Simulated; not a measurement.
# What other settings do to the phonons of (AgCl)3(AgBr)1 [001] superlattice, started as rocksalt type, part 2 of 2

Wanted: the effect of changed and faulty phonon settings on (AgCl)3(AgBr)1 [001] superlattice, started as rocksalt type.

DFT PBEsol, scalar-relativistic, plane waves, PAW.

So far: Set-up; Zone-centre response.

The structure was built from a prototype and need not be the compound's stable phase.

## Step 2: Zone-centre response (continued)

Without the LO-TO term. Patterns of degenerate modes are one choice out of their space. The modes at Γ (shares of kinetic energy by element, %):

| mode | frequency (cm⁻¹) | symmetry | Ag % | Br % | Cl % |
| --- | --- | --- | --- | --- | --- |
| 1 | 0.0 | acoustic | 70 | 13 | 17 |
| 2 | 0.0 | acoustic | 70 | 13 | 17 |
| 3 | 0.0 | acoustic | 70 | 13 | 17 |
| 4 | 21.9 | Eu | 72 | 20 | 8 |
| 5 | 21.9 | Eu | 72 | 20 | 8 |
| 6 | 22.7 | Eg | 85 | 0 | 15 |
| 7 | 22.7 | Eg | 85 | 0 | 15 |
| 8 | 30.2 | Eu | 84 | 5 | 10 |
| 9 | 30.2 | Eu | 84 | 5 | 10 |
| 10 | 46.3 | A2u | 87 | 8 | 5 |
| 11 | 76.6 | A2u | 93 | 0 | 7 |
| 12 | 90.7 | A1g | 98 | 0 | 2 |
| 13 | 99.7 | Eu | 25 | 3 | 71 |
| 14 | 99.7 | Eu | 25 | 3 | 71 |
| 15 | 105.1 | A2u | 29 | 61 | 11 |
| 16 | 119.3 | Eg | 15 | 0 | 85 |
| 17 | 119.3 | Eg | 15 | 0 | 85 |
| 18 | 124.7 | Eu | 32 | 43 | 26 |
| 19 | 124.7 | Eu | 32 | 43 | 26 |
| 20 | 138.4 | Eu | 17 | 15 | 68 |
| 21 | 138.4 | Eu | 17 | 15 | 68 |
| 22 | 146.2 | A2u | 13 | 17 | 70 |
| 23 | 163.4 | A1g | 2 | 0 | 98 |
| 24 | 193.0 | A2u | 9 | 2 | 90 |

Displacements in mode 5 (21.9 cm⁻¹), the largest set to 1:
```
Ag1  0.14  0.02  0.00
Ag2  1.00  0.16  0.00
Ag3  0.14  0.02  0.00
Ag4 -0.96 -0.15  0.00
Br5 -0.86 -0.14  0.00
Cl6  0.09  0.01  0.00
Cl7  0.79  0.13  0.00
Cl8  0.09  0.01  0.00
```

Displacements in mode 12 (90.7 cm⁻¹), the largest set to 1:
```
Ag1  0.00  0.00  1.00
Ag2  0.00  0.00  0.00
Ag3  0.00  0.00 -1.00
Ag4  0.00  0.00  0.00
Br5  0.00  0.00  0.00
Cl6  0.00  0.00  0.22
Cl7  0.00  0.00  0.00
Cl8  0.00  0.00 -0.22
```

Before it was imposed, the acoustic sum rule was missed by 8.4e-5 eV/Å² and the charge sum rule by 0.039 e. The charge miss is large and points to the mesh or the basis. The lowest optical mode is real, 21.9 cm⁻¹.

## Step 3: Test: three SCF iterations

The change under test: three SCF iterations. The ground state may not be reached. Against the base run the input also has no field response and no Raman tensors.

input.yaml

```yaml
crystal:
  lattice:
    - [2.7635219839, 2.7635219839, 0.0]
    - [-2.7635219839, 2.7635219839, 0.0]
    - [0.0, 0.0, 10.9556161161]
  atoms:
    - { symbol: Ag, position: [0.0, 0.0, 0.0062226078] }
    - { symbol: Ag, position: [0.5, 0.5, 0.25] }
    - { symbol: Ag, position: [0.0, 0.0, 0.4937773922] }
    - { symbol: Ag, position: [0.5, 0.5, 0.75] }
    - { symbol: Br, position: [0.0, 0.0, 0.75] }
    - { symbol: Cl, position: [0.5, 0.5, 0.0052695595] }
    - { symbol: Cl, position: [0.0, 0.0, 0.25] }
    - { symbol: Cl, position: [0.5, 0.5, 0.4947304405] }
kpoints:
  mp_grid: { grid: [8, 8, 4] }
hamiltonian:
  xc: pbesol
scf:
  occupations: { method: fixed }
  max_iter: 3
output:
  eigenvalues: true
phonons:
  method: dfpt
```

On the command line:

```sh
$ dft run input.yaml --threads 4 --pin off --max-ram 14336MiB --backend cpu --events-out ev --progress --plain --runs-dir out
```

Numbers of over 12 decimals in the logs are rounded to 6 here.

Log:

```text
zone centre: on kpoints.mp_grid the ground state, and the responses unless they are solved on pairs of k-points, stand on 63 of the mesh's 256 k-points, reduced under 4 symmetry operations, with k and −k counted as one. Each operation leaves every solved displacement unchanged or reverses it
Engine: dft, aarch64-unknown-linux-gnu
Pseudopotentials: kind: paw
Pseudopotential: Ag, paw, valence charge 19, recommended cutoff 420 eV (normal), Ag.paw
Pseudopotential: Br, paw, valence charge 7, recommended cutoff 420 eV (normal), Br.paw
Pseudopotential: Cl, paw, valence charge 7, recommended cutoff 420 eV (normal), Cl.paw
Functional definition: PBEsol
  exchange = pbesol_x
  correlation = pbesol_c
Crystal: 8 atoms, lattice volume = 167.337 Å³
Basis set: ecut = 420 eV, 3325 PW (Γ), exchange–correlation on 54×54×160 points (8 copies of the dense FFT grid, shifted against one another)
Bands: 63, of which v1, the nominal top of the filled ones, is band 52 counted from 1 (51 counted from 0)
Symmetry: 16 space group operations
k-points: 63 of 256 (irreducible under 4 space group operations, time reversal used)
Non-local potential: Ag, projectors of the file, l = 0: 3, l = 1: 2, l = 2: 2, l = 3: 1
Non-local potential: Br, projectors of the file, l = 0: 2, l = 1: 2, l = 2: 2
Non-local potential: Cl, projectors of the file, l = 0: 2, l = 1: 2, l = 2: 2
PAW form: soft (Blöchl's): semilocal exchange-correlation on the pseudo side does not see the compensation charge
PAW frozen core: Ag, regenerated for the run's functional, and the local potential with it (the file was generated under x = pbe(κ = 0.804, μ = 0.219515), c = pbe(β = 0.066725))
PAW frozen core: Br, regenerated for the run's functional, and the local potential with it (the file was generated under x = pbe(κ = 0.804, μ = 0.219515), c = pbe(β = 0.066725))
PAW frozen core: Cl, regenerated for the run's functional, and the local potential with it (the file was generated under x = pbe(κ = 0.804, μ = 0.219515), c = pbe(β = 0.066725))
PAW one-centre angular grid: Ag, 590 points (default); XC on 64 Gauss nodes
PAW one-centre angular grid: Br, 110 points (default); XC on 64 Gauss nodes
PAW one-centre angular grid: Cl, 110 points (default); XC on 64 Gauss nodes
Initial density: superposition of atomic densities (neutral atoms: chi_scale 0, normalization atom), corrected by the library's trained network
Initial wavefunctions: pseudopotential atomic-orbital guess
Functional: x = pbesol(κ = 0.804, μ = 0.123457), c = pbesol(β = 0.046)
SCF iter   1: F=—  HF=-36010.670149 eV  |F-HF|=—  |Δ(HF+E_count)|=         —  Δρ=7.61e-3  dr2=1.02e-1  ethr=1.77e-3  ⟨swp⟩=9.9  Hψ=43035  notcnv=0
preconditioner: auto → Resta (q_TF=auto, 2.520 Å⁻¹)  ε∞=7.0  [insulator: Δε(μ)=0.362 eV  Ē_g=9.981 eV  n_scr=48 (ndim 8)  ℏωp=24.4 eV  f_vac=0.024  ε∞_Penn≈7.0]
SCF iter   2: F=—  HF=-36010.641167 eV  |F-HF|=—  |Δ(HF+E_count)|=   2.90e-2  Δρ=2.56e-3  dr2=1.35e-2  ethr=9.85e-5  ⟨swp⟩=5.1  Hψ=23778  notcnv=0
SCF iter   3: F=—  HF=-36010.637690 eV  |F-HF|=—  |Δ(HF+E_count)|=   3.48e-3  Δρ=9.01e-4  dr2=1.45e-3  ethr=1.30e-5  ⟨swp⟩=4.2  Hψ=21889  notcnv=0
Error: did not converge after 3 iterations: dr2 = 1.45e-3 (threshold 1.00e-10), under the density mixer `msr1`, which `scf.mixing.algorithm: auto` chose by the deck's other keys (type `scf.mixing.algorithm: msr1` to keep it); at k-index 0, counted from 0 in this SCF's own list of k-points, the highest band that the last eigensolve's fill by count filled, 7.302553 eV, and the lowest that it left empty, 9.504748 eV, la [...]
```

Elapsed: 9.1 s, on 4 threads of Arm Neoverse V2, shared host; peak memory 0.78 GiB.

The run stopped without converging, so none of its numbers is a property of the system.

The program's message: “did not converge after 3 iterations: dr2 = 1.45e-3 (threshold 1.00e-10), under the density mixer `msr1`, which `scf.mixing.algorithm: auto` chose by the deck's other keys (type `scf.mixing.algorithm: …”

The fault put into the input: too few SCF iterations.

## Step 4: Outcome

* highest optical mode at the zone centre (no LO-TO term), base: 193 cm⁻¹
* lowest optical zone-centre mode, base: 21.9 cm⁻¹

What this shows: With three SCF iterations the run did not converge: too few SCF iterations. The starting cell was built on a prototype and not taken from a measurement, so the phase need not exist. These are harmonic frequencies at zero temperature: anharmonic shifts, linewidths and thermal expansion are left out.

[Logs are printed without paths, hosts, clocks, repeated set-up lines and the standing remarks that a program may print on its own settings, such as how far it seeks lower states.]

[Hosts, paths, dates, database ids (printed as entryN), source tags and the programs' standing remarks are cut or masked in the printed files.]
